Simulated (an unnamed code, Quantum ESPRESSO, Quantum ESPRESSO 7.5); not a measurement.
# 1T-MnF2, 1 layer: response to a perpendicular field

How does 1T-MnF2, 1 layer respond to a gate-like field without added charge?

Method: plane-wave DFT, RPBE, GBRV ultrasoft pseudopotentials made under PBE (geometry and cross-check by the unnamed code with PAW datasets; geometry under PBE), in Quantum ESPRESSO 7.5.

### Step 1. Set-up

The cell holds 3 atoms: 2 F and 1 Mn. Cell: a = 2.659 Å, b = 2.659 Å, c = 19.275 Å, α = 90.0°, β = 90.0°, γ = 120.0°. It derives from MnF2. Vacuum lies along c.

This sheet is a model structure: its symmetry is held, and its stability is not tested here.

### Step 2. Relaxation with the unnamed code

The geometry comes first, from a plane-wave PAW code, so that the later runs on this slab share one structure.

Contents of input.yaml:

```yaml
crystal:
  lattice:
    - [2.658653, 0.0, 0.0]
    - [-1.3293265, 2.3024610378, 0.0]
    - [0.0, 0.0, 19.2749637288]
  atoms:
    - { symbol: F, position: [0.6666666667, 0.3333333333, 0.4409865627] }
    - { symbol: Mn, position: [0.0, 0.0, 0.5], spin: 4.0 }
    - { symbol: F, position: [0.3333333333, 0.6666666667, 0.5590134373] }
magnetization:
  spin_polarized: true
kpoints:
  mp_grid: { grid: [12, 12, 1] }
hamiltonian:
  xc: pbe
scf:
  occupations: { method: fermi_dirac, width: 0.05 }
  convergence: { dr2_threshold: 1.0e-08 }
efield:
  axis: 3
  dipole_correction: true
  ramp_position: 0.97
  ramp_width: 0.04
relax:
  f_tol: 0.01
  cell: { fix: [c, alpha, beta] }
output:
  write_potential: true
  write_density: true
  volumetric_format: npy
```

The run is started by

```console
$ dft run input.yaml --threads 4 --pin off --max-ram 8192MiB --backend cpu --events-out ev --progress --plain --runs-dir out
```

Numbers of over 12 decimals in the logs are rounded to 6 here.

The log of the run:

```text
Warning: relax.cell: scf.convergence.dr2_threshold = 1e-8 eV is looser than the 3e-10 eV advised for a relaxation that steers and ends on the stress (1e-10 eV for each atom of the cell: 3). What an SCF threshold leaves in a stress goes as its square root, and in the free energy as the threshold itself, and one threshold admits the most on a small cell: [figures from the program's tests cut] Set scf.convergence.dr2_threshold to 3e-10 eV or tighter. The threshold is an SCF's pass mark: one that does not reach it within its budget of iterations ends unconverged, or closes short of it on a stop that the run arms, and scf.convergence.dr2_threshold's page says what that costs each kind of run
Engine: dft, aarch64-unknown-linux-gnu
Pseudopotentials: kind: paw
Pseudopotential: F, paw, valence charge 7, recommended cutoff 420 eV (normal), F.paw
Pseudopotential: Mn, paw, valence charge 15, recommended cutoff 420 eV (normal), Mn.paw
Functional definition: PBE
  parameter kappa = 0.804
  parameter beta = 0.066725
  exchange = pbe_x(kappa = kappa, mu = beta*pi^2/3)
  correlation = pbe_c(beta = beta)
Crystal: 3 atoms, lattice volume = 117.991 Å³
Basis set: ecut = 420 eV, 2375 PW (Γ), exchange–correlation on 36×36×270 points (8 copies of the dense FFT grid, shifted against one another)
Bands: 21, of which v1, the nominal top of the filled ones, is band 15 counted from 1 (14 counted from 0)
Symmetry: 6 space group operations
k-points: 19 of 144 (time reversal used)
Non-local potential: F, projectors of the file, l = 0: 2, l = 1: 2, l = 2: 1
Non-local potential: Mn, projectors of the file, l = 0: 3, l = 1: 2, l = 2: 3, l = 3: 1
PAW form: soft (Blöchl's): semilocal exchange-correlation on the pseudo side does not see the compensation charge
PAW one-centre angular grid: F, 110 points (default); XC on 64 Gauss nodes
PAW one-centre angular grid: Mn, 590 points (default); XC on 64 Gauss nodes
Initial density: superposition of atomic densities (neutral atoms: chi_scale 0, normalization atom)
Starting moments: Σ|m| = 4 μB on 1 of 3 sites
Initial wavefunctions: pseudopotential atomic-orbital guess
Functional: x = pbe(κ = 0.804, μ = 0.219515), c = pbe(β = 0.066725)
SCF iter   1: F=—  HF=-5513.157090 eV  |F-HF|=—  |Δ(HF+E_count)|=         —  Δρ=3.93e-2 (↑3.93e-2 ↓2.52e-2)  dr2=2.86e0  dr2_m=2.52e-1  M=4.215 μB ∫|m|=4.216 μB  β_m=1.00  ethr=3.10e-3  p=-0.000 e·Å  D=-1.16e-6 V/Å  ΔV_dip=0.00 eV  dr2_dipole=3.15e-9  V_vac-E_F(+/−)=5.26/5.26 eV  ⟨swp⟩=8.8  Hψ=4807  notcnv=0
Mixer restart at iter 1: flushing history
efield: sawtooth ramp at fractional position 0.9700 (set: `efield.ramp_position`, or a place that a band, a saddle search or an elastic batch's reference lends), width 0.0400; the density the first Hamiltonian is built on has a dipole p = -0.000 e·Å; the dipole correction subtracts the counter field D = -1.16e-6 V/Å, which shifts the + side's vacuum level by +0.00 eV against the − side's; the planar-averaged density in the ramp window peaks in size at 8.9e-7 e/Å³
preconditioner: auto → LDOS  [metal: Δε(μ)=0.019 eV  Ē_g=16.992 eV  σ=0.050 eV  W_gap=0.09  n_scr=12 (ndim 8)  ℏωp=15.7 eV  f_vac=0.737  D(μ)=5.05/eV (n_scr^D=34)]
spin=Collinear: LDOS preconditioning applied to the charge; magnetization (m = ρ↑ − ρ↓) channel mixes plain (no charge-response kernel on spin).
SCF iter   2: F=—  HF=-5513.667241 eV  |F-HF|=—  |Δ(HF+E_count)|=   5.10e-1  Δρ=2.21e-2 (↑2.21e-2 ↓1.81e-2)  dr2=1.49e0  dr2_m=2.35e-2  M=4.142 μB ∫|m|=4.143 μB  β_m=1.00  ethr=3.10e-3  p=-0.000 e·Å  D=-1.51e-5 V/Å  ΔV_dip=0.00 eV  dr2_dipole=1.28e-9  V_vac-E_F(+/−)=4.47/4.47 eV  ⟨swp⟩=3.7  Hψ=1959  notcnv=0  defer=58  κ⁻¹=1.0e0(r=1)
SCF iter   3: F=—  HF=-5514.146369 eV  |F-HF|=—  |Δ(HF+E_count)|=   4.79e-1  Δρ=1.71e-2 (↑1.71e-2 ↓1.49e-2)  dr2=1.03e0  dr2_m=3.66e-3  M=4.075 μB ∫|m|=4.075 μB  β_m=1.00  ethr=3.10e-3  p=0.000 e·Å  D=8.67e-6 V/Å  ΔV_dip=-0.00 eV  dr2_dipole=1.01e-8  V_vac-E_F(+/−)=4.01/4.01 eV  ⟨swp⟩=3.7  Hψ=1407  notcnv=0  defer=58  κ⁻¹=1.3e-1(r=2)
SCF iter   4: F=—  HF=-5514.172896 eV  |F-HF|=—  |Δ(HF+E_count)|=   2.65e-2  Δρ=1.33e-2 (↑1.33e-2 ↓1.31e-2)  dr2=7.26e-1  dr2_m=2.49e-4  M=4.036 μB ∫|m|=4.036 μB  β_m=1.00  ethr=3.10e-3  p=0.000 e·Å  D=5.69e-5 V/Å  ΔV_dip=-0.00 eV  dr2_dipole=2.31e-8  V_vac-E_F(+/−)=3.94/3.94 eV  ⟨swp⟩=2.2  Hψ=1119  notcnv=0  defer=57  κ⁻¹=1.4e-2(r=3)
SCF iter   5: F=—  HF=-5513.628771 eV  |F-HF|=—  |Δ(HF+E_count)|=   5.44e-1  Δρ=4.54e-3 (↑3.94e-3 ↓4.54e-3)  dr2=4.22e-2  dr2_m=2.83e-3  M=3.974 μB ∫|m|=3.976 μB  β_m=1.00  ethr=2.50e-3  p=0.000 e·Å  D=1.85e-4 V/Å  ΔV_dip=-0.00 eV  dr2_dipole=6.35e-8  V_vac-E_F(+/−)=4.59/4.59 eV  ⟨swp⟩=3.6  Hψ=1667  notcnv=0  defer=56  κ⁻¹=9.0e-4(r=4)
SCF iter   6: F=—  HF=-5513.981012 eV  |F-HF|=—  |Δ(HF+E_count)|=         —  Δρ=1.69e-2 (↑1.69e-2 ↓1.38e-2)  dr2=2.22e-2  dr2_m=2.36e-1  M=3.474 μB ∫|m|=3.477 μB  β_m=1.00  ethr=1.45e-4  p=0.000 e·Å  D=8.92e-5 V/Å  ΔV_dip=-0.00 eV  dr2_dipole=1.98e-8  V_vac-E_F(+/−)=4.59/4.59 eV  ⟨swp⟩=3.9  Hψ=2059  notcnv=0  defer=52  κ⁻¹=9.0e-4(r=4)
SCF iter   7: F=—  HF=-5513.968687 eV  |F-HF|=—  |Δ(HF+E_count)|=         —  Δρ=6.89e-3 (↑6.89e-3 ↓4.04e-3)  dr2=1.98e-2  dr2_m=2.82e-2  M=3.629 μB ∫|m|=3.631 μB  β_m=1.00  ethr=1.72e-4  p=0.000 e·Å  D=1.08e-4 V/Å  ΔV_dip=-0.00 eV  dr2_dipole=5.44e-8  V_vac-E_F(+/−)=4.69/4.69 eV  ⟨swp⟩=3.8  Hψ=1718  notcnv=0  defer=52
Mixer restart at iter 7: flushing history
SCF iter   8: F=—  HF=-5513.975170 eV  |F-HF|=—  |Δ(HF+E_count)|=   6.48e-3  Δρ=8.11e-3 (↑8.11e-3 ↓4.82e-3)  dr2=1.91e-2  dr2_m=3.80e-2  M=3.830 μB ∫|m|=3.831 μB  β_m=1.00  ethr=6.83e-5  p=0.000 e·Å  D=7.60e-5 V/Å  ΔV_dip=-0.00 eV  dr2_dipole=3.05e-8  V_vac-E_F(+/−)=4.70/4.70 eV  ⟨swp⟩=1.6  Hψ=1054  notcnv=0  defer=44
SCF iter   9: F=—  HF=-5514.116709 eV  |F-HF|=—  |Δ(HF+E_count)|=         —  Δρ=2.10e-2 (↑2.10e-2 ↓1.40e-2)  dr2=8.30e-2  dr2_m=2.80e-1  M=4.512 μB ∫|m|=4.512 μB  β_m=1.00  ethr=6.60e-5  p=0.000 e·Å  D=1.69e-5 V/Å  ΔV_dip=-0.00 eV  dr2_dipole=3.48e-9  V_vac-E_F(+/−)=4.89/4.89 eV  ⟨swp⟩=2.4  Hψ=1516  notcnv=0  defer=44  κ⁻¹=1.0e0(r=1)
SCF iter  10: F=—  HF=-5513.969669 eV  |F-HF|=—  |Δ(HF+E_count)|=         —  Δρ=1.12e-2 (↑1.12e-2 ↓9.50e-3)  dr2=2.66e-2  dr2_m=1.01e-1  M=3.442 μB ∫|m|=3.443 μB  β_m=1.00  ethr=1.72e-4  p=0.000 e·Å  D=1.27e-4 V/Å  ΔV_dip=-0.00 eV  dr2_dipole=3.47e-8  V_vac-E_F(+/−)=4.38/4.38 eV  ⟨swp⟩=2.7  Hψ=1495  notcnv=0  defer=44
Mixer restart at iter 10: flushing history
[...]
SCF iter   3: F=—  HF=-5516.762777 eV  |F-HF|=—  |Δ(HF+E_count)|=   1.01e-4  Δρ=4.07e-5 (↑4.03e-5 ↓4.07e-5)  dr2=2.03e-6  dr2_m=7.98e-9  M=5.000 μB ∫|m|=5.001 μB  β_m=1.00  ethr=1.05e-8  p=0.000 e·Å  D=8.83e-7 V/Å  ΔV_dip=-0.00 eV  dr2_dipole=2.26e-14  V_vac-E_F(+/−)=4.57/4.57 eV  ⟨swp⟩=1.0  Hψ=798  notcnv=0  κ⁻¹=1.2e-2(r=2)
SCF iter   4: F=—  HF=-5516.762905 eV  |F-HF|=—  |Δ(HF+E_count)|=   1.28e-4  Δρ=9.55e-6 (↑9.55e-6 ↓9.50e-6)  dr2=1.76e-7  dr2_m=4.60e-10  M=5.000 μB ∫|m|=5.001 μB  β_m=1.00  ethr=6.99e-9  p=0.000 e·Å  D=7.18e-7 V/Å  ΔV_dip=-0.00 eV  dr2_dipole=2.29e-15  V_vac-E_F(+/−)=4.57/4.57 eV  ⟨swp⟩=2.1  Hψ=1292  notcnv=0  defer=3  κ⁻¹=2.3e-3(r=3)
SCF iter   5: F=—  HF=-5516.762917 eV  |F-HF|=—  |Δ(HF+E_count)|=   1.21e-5  Δρ=2.54e-6 (↑2.24e-6 ↓2.54e-6)  dr2=2.55e-8  dr2_m=2.89e-10  M=5.000 μB ∫|m|=5.001 μB  β_m=1.00  ethr=6.08e-10  p=0.000 e·Å  D=7.22e-7 V/Å  ΔV_dip=-0.00 eV  dr2_dipole=6.11e-17  V_vac-E_F(+/−)=4.57/4.57 eV  ⟨swp⟩=2.1  Hψ=1178  notcnv=0  defer=3  κ⁻¹=7.9e-4(r=4)
SCF iter   6: F=—  HF=-5516.762917 eV  |F-HF|=—  |Δ(HF+E_count)|=   8.84e-8  Δρ=1.33e-6 (↑1.33e-6 ↓1.13e-6)  dr2=5.46e-9  dr2_m=2.10e-10  M=5.000 μB ∫|m|=5.001 μB  β_m=1.00  ethr=8.79e-11  p=0.000 e·Å  D=7.16e-7 V/Å  ΔV_dip=-0.00 eV  dr2_dipole=3.28e-15  V_vac-E_F(+/−)=4.57/4.57 eV  ⟨swp⟩=2.1  Hψ=1146  notcnv=0  defer=3  κ⁻¹=7.5e-5(r=5)
iter 7 met the thresholds in force, and the SCF goes on: an eigenvalue changes by 1.50 meV, over its tolerance of 0.16 meV (output.eigenvalues, Limitations)
SCF iter   7: F=-5516.762917 eV  HF=-5516.762917 eV  |F-HF|=7.74e-9  |Δ(HF+E_count)|=   2.90e-7  Δρ=1.66e-7 (↑1.41e-7 ↓1.66e-7)  dr2=1.31e-10  dr2_m=9.26e-12  M=5.000 μB ∫|m|=5.001 μB  β_m=1.00  ethr=1.88e-11  p=0.000 e·Å  D=6.61e-7 V/Å  ΔV_dip=-0.00 eV  dr2_dipole=1.14e-14  V_vac-E_F(+/−)=4.57/4.57 eV  ⟨swp⟩=8.8  Hψ=4978  notcnv=0  κ⁻¹=2.5e-6(r=6)
iter 8 met the thresholds in force, and the SCF goes on: an eigenvalue changes by 0.86 meV, over its tolerance of 0.16 meV (output.eigenvalues, Limitations)
SCF iter   8: F=-5516.762917 eV  HF=-5516.762917 eV  |F-HF|=4.58e-9  |Δ(HF+E_count)|=   3.22e-9  Δρ=1.02e-7 (↑6.40e-8 ↓1.02e-7)  dr2=3.36e-11  dr2_m=1.86e-12  M=5.000 μB ∫|m|=5.001 μB  β_m=1.00  ethr=1.00e-12  p=0.000 e·Å  D=7.03e-7 V/Å  ΔV_dip=-0.00 eV  dr2_dipole=3.71e-18  V_vac-E_F(+/−)=4.57/4.57 eV  ⟨swp⟩=5.1  Hψ=3607  notcnv=0
Mixer restart at iter 8: flushing history
SCF iter   9: F=-5516.762917 eV  HF=-5516.762917 eV  |F-HF|=1.91e-11  |Δ(HF+E_count)|=   4.60e-9  Δρ=6.11e-8 (↑3.10e-8 ↓6.11e-8)  dr2=3.60e-12  dr2_m=3.33e-12  M=5.000 μB ∫|m|=5.001 μB  ethr=1.00e-12  p=0.000 e·Å  D=6.97e-7 V/Å  ΔV_dip=-0.00 eV  dr2_dipole=2.59e-16  V_vac-E_F(+/−)=4.57/4.57 eV  ⟨swp⟩=5.3  Hψ=3863  notcnv=0
SCF 14 converged in 9 iterations: F = -5516.762917 eV  dr2 = 3.60e-12
relax step  14: F+E_penalty+E_count = -5516.76291723 eV  Δ(F+E_penalty+E_count) = -6.376e-3 eV  max|allowed force component| = 9.300e-4 eV/Å  Δτ_max = 0.0000 Å  P = +0.019 GPa  Ω = 186.215 Å³  fix = [c, alpha, beta]  reactions: c +0.001 GPa  stress off target by 2.82e-2 GPa on what of the cell is left free  SCF on the basis re-selected at this cell (its energy is not comparable with the rows above)  (9 SCF iters)
basis re-selected at this cell: Δ(F+E_penalty+E_count) = -6.376e-3 eV, ΔP = +0.014 GPa vs the last step (what re-selecting the basis moved, of the pressure what is left beyond the Pulay correction that the steps carried, after the strain that the cell walked since its last selection, with what the two solves' SCF thresholds leave and, on support functions, any second-order correction that the steps lacked; it is no m [...]
WARN: The output density's exchange-correlation potential varies sharply where the density is thin. Do not read a vacuum level from v_tot or v_xc, or from such a field of the output density. On a cell that repeats whose density bears no net charge and no dipole along the vacuum's axis use v_es (v_loc + v_h of the components); under efield.dipole_correction with no amplitude use v_es + v_field, which holds any externa [...]
SCF converged after 9 iterations
Stability not checked: this state was not tested for a lower state beside it, because the mixer in use, unlike msr1, does not test its closes by its own steps (another_mixer; see scf.mixing.algorithm and scf.lower_state_search)
an eigenvalue changed by more than its tolerance at an iteration that met the thresholds in force, so the SCF went on 2 times, its first undamped step at iteration 8: the last check found none over its tolerance
Magnetization: 5.0000 μB (17.0000 up, 12.0000 down)
Absolute magnetization: 5.0006 μB (∫|ρ↑−ρ↓|, with the PAW one-centre terms)
Spin contamination: 0.0034 ħ² per cell (⟨S²⟩ above its minimum at these occupations)
Per-site moments (μB) at R_I (Å): [(0.103099, 0.888899), (4.224832, 0.888899), (0.103099, 0.888899)]
Free energy (F): -5516.762917 eV
Harris-Foulkes:  -5516.762917 eV  (|F-HF|=1.91e-11)
Internal energy: -5516.762917 eV  (E = F + TS)
E sigma→0 (E₀):  -5516.762917 eV
Fermi energy:    -1.950742 eV
Dipole field:    D = 0.000001 V/Å  (p = 0.000001 e·Å, saw-weighted, corrected)
Work function:   Φ+ = 4.5664 eV   Φ− = 4.5664 eV
Levels:          The Fermi level and band energies are counted from a zero that moves with the ramp; work functions are not
--- Per-component energies (eV) ---
  E_band       = -691.036268
  E_kinetic    = 710.057151
  E_local      = -21963.738456  (includes V_loc(G=0)·N_el)
  E_nonlocal   = 403.641689
  E_hartree    = 10474.197123
  E_xc         = -268.898423
  E_vxc        = -344.071722  (∫ρ·V_xc dr)
  E_paw        = -1710.630118  (= ΣΔE_a)
  E_vpaw       = -445.323236  (= ΣTr[D̂ρ^β])
  E_aug_tail   = 0.004080  (compensation charges beyond the density's cutoff)
  E_efield     = 0.000000  (sawtooth field / dipole correction)
  E_vefield    = -0.000004  (∫n·V_field dr)
  E_ewald      = 6838.604038
  E_smearing   = -0.000000  (= −TS)
  E_closure    = 0.000000  (closes the sum)
  Σ components = -5516.762917   (vs F -5516.762917, Δ=0.00e0)
--- Forces (eV/Å), atoms counted from 1 ---
  atom   1  F      0.00000000    -0.00000000    -0.00092997
  atom   2  Mn     0.00000000     0.00000000     0.00000031
  atom   3  F      0.00000000     0.00000000     0.00092966
  max |Σ_I F_I| component: 3.35e-9 eV/Å
--- Stress (GPa, compression-positive) ---
        0.028154       0.000000      -0.000000
        0.000000       0.028154      -0.000000
        0.000000       0.000000       0.001376
  P = ⅓ Tr σ = 0.0192 GPa (0.192 kbar)
--- Band table (eV; the first three rows and the last of 38) ---
  k-point 0 ↑: bands = [... 11 lower, -7.3374, -4.9978, -4.9978, -4.4710, -3.1279, -3.1279, -0.8066, 1.4489, ... 2 higher]
  k-point 1 ↑: bands = [... 11 lower, -7.3015, -4.9669, -4.9543, -4.4810, -3.2173, -3.1511, -0.5968, 1.5980, ... 2 higher]
  k-point 2 ↑: bands = [... 11 lower, -7.2290, -4.9062, -4.8529, -4.5235, -3.4312, -3.2077, -0.0105, 2.0112, ... 2 higher]
  k-point 18 ↓: bands = [... 11 lower, -7.3834, -0.5642, -0.2960, -0.2960, 0.4316, 0.4316, 5.9985, 6.4980, ... 2 higher]
--- Relaxed structure (11 steps of the walk, 11 accepted, 3 SCFs on fresh bases) ---
  F+E_penalty+E_count = -5516.76291723 eV   max|allowed force component| = 9.300e-4 eV/Å   (the final SCF, on the basis selected at the relaxed cell)
  cell:  # Å, volume = 186.2146 Å³
    - [3.339987, 5.0428814849535775e-17, 0]
    - [-1.669993, 2.892513, 0]
    - [0, 0, 19.2749637288]
  atoms:
    - { symbol: F, position: [0.666667, 0.333333, 0.450100] }
    - { symbol: Mn, position: [0, 0, 0.500000] }
    - { symbol: F, position: [0.333333, 0.666667, 0.549900] }
```

Run time: 41 s. Hardware: 4 threads of Arm Neoverse V2, shared host; peak memory 0.53 GiB; 2.6 min of CPU time.

The steps of the relaxation:

| step | energy less that of the first step (eV) | largest force component (eV/Å) | pressure (GPa) | volume (Å³) |
| --- | --- | --- | --- | --- |
| 1 | 0.0000 | 3.6602 | 14.30 | 117.99 |
| 2 | -1.2822 | 1.8398 | 9.76 | 129.77 |
| 3 | -1.9501 | 0.4059 | 3.57 | 141.86 |
| 4 | -2.1354 | 0.0393 | -0.28 | 154.75 |
| 5 | -2.1354 | 0.0257 | -0.45 | 155.58 |
| 6 | -2.1355 | 0.0052 | -0.38 | 155.55 |
| 7* | -2.4775 | 0.0203 | 2.42 | 155.55 |
| 8 | -2.6520 | 0.0416 | 1.30 | 166.40 |
| 9 | -2.7143 | 0.0005 | -0.03 | 180.34 |
| 10* | -2.7877 | 0.0012 | 0.40 | 180.34 |
| 11 | -2.7936 | 0.0078 | 0.12 | 184.69 |
| 12 | -2.7926 | 0.0137 | -0.02 | 186.31 |
| 13 | -2.7927 | 0.0008 | 0.01 | 186.21 |
| 14* | -2.7991 | 0.0009 | 0.02 | 186.21 |

Relaxation steps marked * repeat the geometry before them on a plane-wave basis chosen anew for their cell, so energy and pressure can jump there.

Forces are held to the 6 operations that the run works with; a distortion that breaks them can't arise in this run.

| cell as run | before | after | change |
| --- | --- | --- | --- |
| a (Å) | 2.659 | 3.340 | +25.6 % |
| b (Å) | 2.659 | 3.340 | +25.6 % |

The atoms that moved most (Å, along periodic axes as changes of fractional coordinates times the final cell, across vacuum about the mean position):

| atom | dx | dy | dz | length |
| --- | --- | --- | --- | --- |
| F1 | 0.000 | 0.000 | 0.176 | 0.176 |
| F3 | 0.000 | 0.000 | -0.176 | 0.176 |

Final coordinates:

```xyz
3
Lattice="3.3400 0.0000 0.0000 -1.6700 2.8925 0.0000 0.0000 0.0000 19.2750" Properties=species:S:1:pos:R:3
F     1.6700    0.9642    8.6757
Mn    0.0000    0.0000    9.6375
F     0.0000    1.9283   10.5993
```

Numbers from this step:

| Item | Value |
| --- | --- |
| free energy | -5516.7629 eV |
| Fermi energy | -1.951 eV |
| gap by band count | 2.321 eV |
| magnetization | 5.000 μB |
| absolute magnetization | 5.001 μB |
| site moments | 0.1031, 4.225, 0.1031 μB |
| symmetry operations | 6 |
| dipole along the normal | 7.40e-7 e·Å |
| vacuum level at the upper face over a Fermi level inside the gap | 4.566 eV |
| vacuum level at the lower face over a Fermi level inside the gap | 4.566 eV |

(Part 1 of 6 ends here.)

[Logs are printed without paths, hosts, clocks, repeated set-up lines and the standing remarks that a program may print on its own settings, such as how far it seeks lower states.]

[Hosts, paths, dates, database ids (printed as entryN), source tags and the programs' standing remarks are cut or masked in the printed files.]

[Maps of the electrostatic potential energy from the unnamed code leave out the sawtooth potential of an applied field or a dipole correction, so their vacuum need not be flat; planar profiles and work functions include it.]
